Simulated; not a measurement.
# Ir/BeO/Ir: current against voltage, part 2 of 2

Wanted: I(V) for Ir/BeO/Ir. Both electrodes are Ir fcc(111); the barrier is BeO wurtzite(0001) (whole bilayers). In the first transport cell, after relaxation, the nearest pair of electrode and barrier is Ir–O at 2.16 Å, along the normal, at the lower face and Ir–Be at 2.50 Å, along the normal, at the upper one. All share a net of side 2.737 Å, which strains the lower electrode by +0.0 % and the barrier by +1.0 %, against typed lattice constants near PBE's. The first steps treat the bulk electrodes alone.

PBE DFT, plane waves, PAW files (the session's first sound run).

So far. Step 3 (Relaxing the interfaces): The largest force component on a free atom ends at 0.0055 eV/Å. The work functions of the outer faces are 5.53 and 5.49 eV. Step 4 (Current against voltage): All 5 points reached self-consistency. On every other mesh point the currents change by up to 27 %. The leads' potential repeats within 37 meV.

**5. The open system: T(E)**

This step: PBE DFT, plane waves, PAW files; ballistic transmission by layer matching between semi-infinite leads.

System of this step: Ir/BeO/Ir. The cell holds 28 atoms: 16 Ir, 6 O and 6 Be. Its edges and angles: a = 2.737 Å, b = 2.737 Å, c = 61.355 Å, α = 90.0°, β = 90.0°, γ = 120.0°. Regions: left electrode, 8 atoms (8 Ir); barrier, 12 atoms (6 O and 6 Be); right electrode, 8 atoms (8 Ir). Vacuum lies along c.

The relaxed core is set between ideal electrode layers (this cell holds 12 atomic planes between the electrodes; where that differs from the relaxed slab, whole periods were copied in or cut out without a new relaxation), which the solver continues as semi-infinite leads. A wide energy window on a coarse mesh (18×18) shows where the Fermi level lies against the barrier's bands; the projected density of states shows how far the metals' states reach in.

Contents of input.yaml:

```yaml
crystal:
  lattice:
    - [2.737, 0.0, 0.0]
    - [-1.3685, 2.3703115302, 0.0]
    - [0.0, 0.0, 61.3549311821]
  atoms:
    - { symbol: Ir, position: [0.66666667, 0.33333333, 0.1140902592] }
    - { symbol: Ir, position: [0.0, 0.0, 0.1505363199] }
    - { symbol: Ir, position: [0.33333333, 0.66666667, 0.1869823806] }
    - { symbol: Ir, position: [0.66666667, 0.33333333, 0.2234284413] }
    - { symbol: Ir, position: [0.0, 0.0, 0.259874502] }
    - { symbol: Ir, position: [0.33333333, 0.66666667, 0.2963205627] }
    - { symbol: Ir, position: [0.66666667, 0.33333333, 0.3327666235] }
    - { symbol: Ir, position: [0.0, 0.0, 0.3682094712] }
[... 16 atom lines left out ...]
    - { symbol: Ir, position: [0.33333333, 0.66666667, 0.7765715587] }
    - { symbol: Ir, position: [0.66666667, 0.33333333, 0.8130176194] }
    - { symbol: Ir, position: [0.0, 0.0, 0.8494636801] }
    - { symbol: Ir, position: [0.33333333, 0.66666667, 0.8859097408] }
kpoints:
  mp_grid: { grid: [12, 12, 1] }
scf:
  occupations: { method: fermi_dirac, width: 0.1 }
  max_iter: 150
hamiltonian:
  xc: pbe
output:
  transmission:
    kmesh: [18, 18]
    e_range: [-3, 3]
    de: 0.1
    leads: [[3, 4], [24, 25]]
  dos: { projected: true, e_range: [-6, 5], de: 0.05 }
  write_potential: true
  write_density: true
  volumetric_format: npy
```

Started as:

```bash
dft run input.yaml --threads 4 --pin off --max-ram 16384MiB --backend cpu --events-out ev --progress --plain --runs-dir out
```

It took 2.5 min on 4 threads of Arm Neoverse V1, shared host; peak memory 2.6 GiB.

This step gave:

| Item | Value |
| --- | --- |
| free energy | -194940.4362 eV |
| Fermi energy | 15.25 eV |
| level to which the leads are filled | 0 eV from the Fermi level |
| transmission at the Fermi level (a spin, zone mean) | 3.48e-7 |
| channels of the lower lead | 1.525 |
| channels of the upper lead | 1.525 |
| potential step in the lower lead | 9.9 meV |
| potential step in the upper lead | 5.6 meV |

One spin. The transmission, zone mean by energy, zero at the Fermi level:

energy (eV), log10 transmission, zone mean and a bar from the least value:
```
    -3.00       -2.1 ##############################
    -2.80       -2.6 ###########################
    -2.70       -2.9 #########################
    -2.50       -3.4 #####################
    -2.40       -3.6 ####################
    -2.20       -4.0 #################
    -2.00       -4.4 ###############
    -1.90       -4.4 ##############
    -1.70       -4.8 ############
    -1.50       -5.0 ##########
    -1.40       -4.9 ###########
    -1.20       -5.8 #####
    -1.10       -5.8 #####
    -0.90       -6.2 ###
    -0.70       -6.4 #
    -0.60       -6.5 
    -0.40       -6.5 
    -0.20       -6.5 
    -0.10       -6.4 #
     0.00       -6.5 #
     0.10       -6.4 #
     0.20       -6.5 #
     0.40       -6.5 
     0.60       -6.4 #
     0.70       -6.4 #
     0.90       -6.4 #
     1.10       -6.4 #
     1.20       -6.3 #
     1.40       -6.3 #
     1.50       -6.5 
     1.70       -6.5 
     1.90       -6.5 
     2.00       -6.5 
     2.20       -6.5 
     2.40       -6.5 
     2.50       -6.5 
     2.70       -6.3 ##
     2.80       -6.3 ##
     3.00       -6.2 ##
```

One spin. The open channels, zone mean by energy, zero at the Fermi level:

```csv
energy (eV),lower lead,upper lead
-3.00,1.62,1.62
-2.80,1.59,1.60
-2.70,1.59,1.59
-2.50,1.49,1.49
-2.40,1.48,1.48
-2.20,1.57,1.53
-2.00,1.62,1.62
-1.90,1.70,1.70
-1.70,1.72,1.72
-1.50,1.64,1.72
-1.40,1.75,1.75
-1.20,1.64,1.64
-1.10,1.48,1.48
-0.90,1.46,1.46
-0.70,1.5,1.46
-0.60,1.64,1.52
-0.40,1.47,1.51
-0.20,1.45,1.45
-0.10,1.41,1.41
0.00,1.52,1.52
0.10,1.69,1.69
0.20,1.80,1.75
0.40,1.84,1.73
0.60,2.01,2.01
0.70,2.02,2.01
0.90,1.71,1.74
1.10,1.12,1.14
1.20,1.05,1.05
1.40,0.843,0.843
1.50,0.676,0.676
1.70,0.741,0.731
1.90,0.778,0.778
2.00,0.759,0.759
2.20,0.741,0.741
2.40,0.741,0.741
2.50,0.778,0.778
2.70,0.796,0.796
2.80,0.833,0.833
3.00,0.833,0.833
```

Transmission over k1 and k2. At 0.0000 eV from the Fermi level.

Ten even steps from '0' (0.00 × 1e-6) to '9' (2.56 × 1e-6):
```
870200020780000000
000110011000000000
021000000012000000
001000000001000000
000000000000000000
000000011000000000
021000169610001200
801000197791000108
070000067076000007
880100019779100010
000210001696100012
000000000011000000
000000000000000000
000000010000000010
000000021000000012
000000000011001100
800000008702000207
080000008080000008
```
Columns: k1 (b1) from -0.5 to 0.444; rows upwards: k2 (b2) from -0.5 to 0.444.

Open channels of the lower lead over k1 and k2. At 0.0000 eV from the Fermi level.

Ten even steps from '_' (0.00) to '@' (3.00):
```
****--**------**--****--------------
------@@**----**@@--------__----__--
--**@@****------****@@**------__----
----********************------------
--------**************----------__--
--------****************------------
--****--******************--****----
**--@@************************@@--**
****--**************************--**
****--@@************************@@--
------****--******************--****
--------------****************------
----__----------**************------
--------------********************--
------__------**@@****------****@@**
----__----__--------@@**----**@@----
**--------------****--**------**--**
****------------******------------**
```
Columns: k1 (b1) from -0.5 to 0.444; rows upwards: k2 (b2) from -0.5 to 0.444.

Projected DOS an atom over height of the atomic layer and energy from the Fermi level. Layers: Ir Ir Ir Ir Ir Ir Ir Ir O Be O Be O Be O Be O Be O Be Ir Ir Ir Ir Ir Ir Ir Ir; projections on atoms miss part of the total, and the computed bands can run out at the top of the range; a column is the mean of 2 neighbouring layers, the last of those left over.

Values in states/eV, 22 rows by 14 columns, each cell a mean:
```
0.15 0.16 0.16 0.18 0.03 0.01 0.01 0.01 0.01 0.04 0.12 0.15 0.16 0.14
0.16 0.17 0.16 0.18 0.03 0.01 0.00 0.00 0.00 0.07 0.20 0.18 0.18 0.17
0.19 0.19 0.18 0.20 0.03 0.01 0.00 0.00 0.00 0.05 0.19 0.19 0.19 0.19
0.23 0.21 0.21 0.22 0.03 0.00 0.00 0.00 0.00 0.05 0.23 0.21 0.20 0.22
0.23 0.22 0.22 0.21 0.02 0.00 0.00 0.00 0.00 0.04 0.25 0.24 0.23 0.24
0.26 0.23 0.24 0.23 0.02 0.00 0.00 0.00 0.00 0.03 0.26 0.23 0.23 0.25
0.31 0.25 0.26 0.25 0.02 0.00 0.00 0.00 0.00 0.02 0.33 0.26 0.25 0.31
0.64 0.73 0.77 1.01 0.08 0.00 0.00 0.00 0.00 0.02 0.66 0.76 0.75 0.65
1.36 1.54 1.48 1.27 0.05 0.00 0.00 0.00 0.00 0.02 1.24 1.52 1.56 1.40
1.34 1.00 0.98 1.13 0.04 0.00 0.00 0.00 0.00 0.03 1.07 1.02 0.98 1.31
1.18 0.87 0.90 0.96 0.04 0.00 0.00 0.00 0.00 0.04 1.02 0.88 0.88 1.18
1.30 0.93 0.95 0.99 0.04 0.00 0.00 0.00 0.00 0.05 1.43 0.93 0.92 1.31
1.14 1.03 1.04 1.07 0.04 0.00 0.00 0.00 0.00 0.05 1.13 1.01 1.02 1.12
1.18 1.18 1.20 0.92 0.05 0.00 0.00 0.00 0.01 0.06 1.18 1.17 1.19 1.19
1.12 0.88 0.91 0.98 0.06 0.01 0.00 0.00 0.01 0.04 1.13 0.88 0.88 1.13
1.66 0.98 0.97 1.37 0.13 0.05 0.03 0.02 0.02 0.05 1.64 0.98 0.97 1.63
1.65 1.77 1.67 1.63 0.25 0.36 0.33 0.27 0.20 0.13 1.69 1.74 1.73 1.63
1.33 1.51 1.56 1.41 0.42 0.69 0.70 0.68 0.50 0.38 1.35 1.54 1.55 1.35
1.05 1.26 1.24 1.08 0.60 0.98 0.95 1.01 1.03 0.71 1.01 1.27 1.26 1.05
1.04 1.16 1.16 0.98 0.67 0.68 0.65 0.62 0.85 0.82 1.00 1.15 1.15 1.02
0.87 0.92 0.98 0.92 0.66 0.61 0.59 0.62 0.57 0.80 0.95 0.95 0.94 0.89
1.11 0.92 0.90 1.03 0.50 0.47 0.49 0.50 0.45 0.58 1.14 0.92 0.93 1.12
```
Columns: height of the atomic layer (Å) from 8.12 to 53.2 (not evenly spaced); rows upwards: energy from the Fermi level (eV) from -6 to 5.

At the Fermi level the transmission is 3.5e-7, as a zone mean for one spin on this coarse mesh. At the Fermi level the layers of this cell's barrier hold from 5.9e-6 to 0.058 states an eV and atom. In the worse lead the potential repeats within 9.9 meV, which the program lets pass.

**6. A repeat with changed settings: output.current_voltage.kmesh = [36, 36]**

This step: PBE DFT, plane waves, PAW files; current against voltage, self-consistent between two reservoirs; changed: output.current_voltage.kmesh = [36, 36].

System of this step: Ir/BeO/Ir. The cell holds 34 atoms: 22 Ir, 6 O and 6 Be. Its edges and angles: a = 2.737 Å, b = 2.737 Å, c = 74.772 Å, α = 90.0°, β = 90.0°, γ = 120.0°. Regions: left electrode, 11 atoms (11 Ir); barrier, 12 atoms (6 O and 6 Be); right electrode, 11 atoms (11 Ir). Vacuum lies along c.

It is meant to test whether the mesh across the current is converged. Where the input is shown as a difference, that is against the step before, not the twin.

Contents of input.yaml:

```yaml
crystal:
  lattice:
    - [2.737, 0.0, 0.0]
    - [-1.3685, 2.3703115302, 0.0]
    - [0.0, 0.0, 74.7718044643]
  atoms:
    - { symbol: Ir, position: [0.66666667, 0.33333333, 0.0936181767] }
    - { symbol: Ir, position: [0.0, 0.0, 0.1235244436] }
    - { symbol: Ir, position: [0.33333333, 0.66666667, 0.1534307106] }
    - { symbol: Ir, position: [0.66666667, 0.33333333, 0.1833369776] }
    - { symbol: Ir, position: [0.0, 0.0, 0.2132432446] }
    - { symbol: Ir, position: [0.33333333, 0.66666667, 0.2431495116] }
    - { symbol: Ir, position: [0.66666667, 0.33333333, 0.2730557786] }
    - { symbol: Ir, position: [0.0, 0.0, 0.3029620455] }
[... 22 atom lines left out ...]
    - { symbol: Ir, position: [0.33333333, 0.66666667, 0.8166630224] }
    - { symbol: Ir, position: [0.66666667, 0.33333333, 0.8465692894] }
    - { symbol: Ir, position: [0.0, 0.0, 0.8764755564] }
    - { symbol: Ir, position: [0.33333333, 0.66666667, 0.9063818233] }
kpoints:
  mp_grid: { grid: [12, 12, 1] }
scf:
  occupations: { method: fermi_dirac, width: 0.1 }
  max_iter: 150
hamiltonian:
  xc: pbe
output:
  current_voltage:
    bias: [0.2, 0.5, 1.2, 1.5]
    kmesh: [36, 36]
    leads: [[4, 5], [28, 29]]
    electrode_ends: [10, 23]
  write_potential: true
  write_density: true
  volumetric_format: npy
```

It took 42 min on 4 threads; peak memory 4.1 GiB; 2.4 h of CPU time.

Numbers from this step:

* free energy: -266552.4200 eV
* Fermi energy: 17.00 eV
* conductance at zero bias: 4.18e8 S/m²

Checks by voltage:

| bias (V) | current density (ampere/m²) | current on every other mesh point (ampere) | drop across the junction (V) | electrons moved | electrons in bound states | misfit, lower lead (eV) | misfit, upper lead (eV) | iterations |
| --- | --- | --- | --- | --- | --- | --- | --- | --- |
| 0 | 0 | 0 | 0 | 0 | 0 | 0.03519 | 0.03385 | 7 |
| 0.2 | 80407700 | 5.20e-12 | 0.1991 | 5.63e-4 | 2.06e-5 | 0.0354 | 0.03318 | 8 |
| 0.5 | 2.83e8 | 1.51e-11 | 0.4979 | 0.001402 | 5.90e-5 | 0.03571 | 0.03218 | 8 |
| 1.2 | 3.28e8 | 2.14e-11 | 1.195 | 0.003351 | 1.93e-4 | 0.03643 | 0.03013 | 11 |
| 1.5 | 4.00e8 | 2.64e-11 | 1.494 | 0.004189 | 2.73e-4 | 0.03671 | 0.02939 | 5 |

Cell area 6.488 Å^2. Current through one cell against bias:

| bias (V) | current through one cell (pA) |
| --- | --- |
| 0.000 | 0 |
| 0.200 | 5.22 |
| 0.500 | 18.3 |
| 1.200 | 21.3 |
| 1.500 | 25.9 |

Bias 0 V. Transmission and channels, zone mean against energy, zero at the mean Fermi level:

```
energy (eV)  transmission  channels, left  channels, right
     -0.259        4.7e-7            1.51             1.51
     -0.233        3.5e-7            1.52             1.52
     -0.207        3.5e-7            1.52             1.52
     -0.181        3.6e-7            1.52             1.52
     -0.155        3.5e-7            1.56             1.56
     -0.129        3.4e-7            1.56             1.56
     -0.103        3.4e-7            1.57             1.57
     -0.078        3.4e-7            1.55             1.55
     -0.052        3.4e-7            1.56             1.56
     -0.026        3.5e-7            1.58             1.58
      0.000        3.5e-7            1.59             1.59
      0.026        3.5e-7            1.61             1.61
      0.052        3.6e-7            1.61             1.61
      0.078        3.7e-7            1.61             1.61
      0.103        3.7e-7            1.59             1.59
      0.129        3.6e-7            1.58             1.58
      0.155        3.6e-7            1.60             1.60
      0.181        3.5e-7            1.62             1.62
      0.207        3.4e-7            1.65             1.65
      0.233        3.4e-7            1.70             1.70
      0.259        3.4e-7            1.69             1.69
```

Bias 1.5 V. The transmission and channels, zone mean by energy, zero at the mean Fermi level:

| energy (eV) | transmission | channels, left | channels, right |
| --- | --- | --- | --- |
| -1.008 | 2.0e-6 | 1.77 | 1.51 |
| -0.905 | 1.1e-6 | 1.81 | 1.53 |
| -0.853 | 1.1e-6 | 1.88 | 1.58 |
| -0.801 | 7.9e-7 | 1.83 | 1.55 |
| -0.698 | 5.0e-7 | 1.68 | 1.61 |
| -0.595 | 4.0e-7 | 1.69 | 1.60 |
| -0.491 | 2.9e-7 | 1.58 | 1.68 |
| -0.388 | 2.1e-7 | 1.51 | 1.71 |
| -0.310 | 1.8e-7 | 1.50 | 1.82 |
| -0.207 | 1.6e-7 | 1.56 | 1.94 |
| -0.103 | 1.2e-7 | 1.50 | 1.90 |
| -0.026 | 1.1e-7 | 1.48 | 1.97 |
| 0.000 | 1.1e-7 | 1.47 | 1.96 |
| 0.103 | 1.2e-7 | 1.51 | 1.85 |
| 0.207 | 1.2e-7 | 1.53 | 1.50 |
| 0.310 | 1.4e-7 | 1.53 | 1.27 |
| 0.388 | 1.5e-7 | 1.46 | 1.17 |
| 0.491 | 2.0e-7 | 1.51 | 1.06 |
| 0.595 | 2.3e-7 | 1.56 | 0.938 |
| 0.698 | 2.4e-7 | 1.56 | 0.780 |
| 0.801 | 2.7e-7 | 1.61 | 0.678 |
| 0.905 | 3.1e-7 | 1.60 | 0.697 |
| 1.008 | 3.4e-7 | 1.69 | 0.745 |

Hartree potential energy less that at 0 V, planar mean against z:

```
z (Å)  0.2 V (eV)  0.5 V (eV)  1.2 V (eV)  1.5 V (eV)
  0.0     -6.6e-4    -0.00173     -9.8e-4      -0.003
  2.5      0.0461       0.116       0.280       0.350
  5.0      0.0909       0.228       0.548       0.685
  7.5       0.100       0.251       0.601       0.752
 10.0       0.100       0.251       0.602       0.753
 12.5       0.100       0.251       0.602       0.753
 15.0       0.100       0.251       0.602       0.752
 17.5      0.1000       0.250       0.600       0.750
 20.0       0.100       0.251       0.601       0.752
 22.5       0.100       0.251       0.601       0.752
 25.0       0.100       0.251       0.601       0.752
 27.5       0.100       0.250       0.600       0.751
 30.0      0.0985       0.246       0.591       0.739
 32.5      0.0734       0.184       0.440       0.550
 35.0      0.0345      0.0857       0.204       0.255
 37.5    -0.00473     -0.0123     -0.0308     -0.0386
 40.0     -0.0424      -0.106      -0.255      -0.319
 42.5     -0.0781      -0.195      -0.470      -0.587
 45.0     -0.0997      -0.249      -0.598      -0.747
 47.5     -0.0998      -0.249      -0.599      -0.749
 50.0     -0.0997      -0.249      -0.598      -0.748
 52.5     -0.0995      -0.249      -0.597      -0.746
 55.0     -0.0987      -0.247      -0.593      -0.741
 57.5     -0.0987      -0.247      -0.593      -0.741
 60.0     -0.0993      -0.248      -0.597      -0.746
 62.5     -0.0997      -0.249      -0.599      -0.748
 65.0     -0.0998      -0.249      -0.599      -0.748
 67.5     -0.0996      -0.248      -0.598      -0.746
 70.0     -0.0880      -0.222      -0.526      -0.660
 72.5     -0.0431      -0.109      -0.256      -0.323
```

The zero-bias conductance is 4.2e8 S/m² against 4.2e8 S/m² in the twin: a change of -1 %.

**7. Results**

* conductance at zero bias: 4.2e8 S/m²
* current density at +0.2 V: 8.0e7 A/m²
* current density at +0.5 V: 2.9e8 A/m²
* current density at +1.2 V: 3.3e8 A/m²
* current density at +1.5 V: 3.9e8 A/m²

**Reading.** At 1.5 V the junction carries 3.9e8 A/m². Against the linear law (zero-bias conductance times bias) the currents are 0.94 (+0.2 V), 1.4 (+0.5 V), 0.64 (+1.2 V) and 0.62 (+1.5 V) times as large. At the Fermi level the layers of the barrier in the wide-window run (12 planes) hold from 5.9e-6 to 0.058 states an eV and atom. On every other mesh point the current differs by up to 27 %, and the leads' misfit reaches 37 meV; ratios near 1 within such errors aren't resolved. Between 100 and 100 % of the bias drops across the junction. No spin-orbit coupling, phonons, disorder or image charges enter; the interfaces are ordered, one cell wide and lattice-matched by strain. Semilocal gaps are too small, which can bring a band edge of the barrier nearer to the Fermi level than it is.

[Logs are printed without paths, hosts, clocks, repeated set-up lines and the standing remarks that a program may print on its own settings, such as how far it seeks lower states.]

[Hosts, paths, dates, database ids (printed as entryN), source tags and the programs' standing remarks are cut or masked in the printed files.]
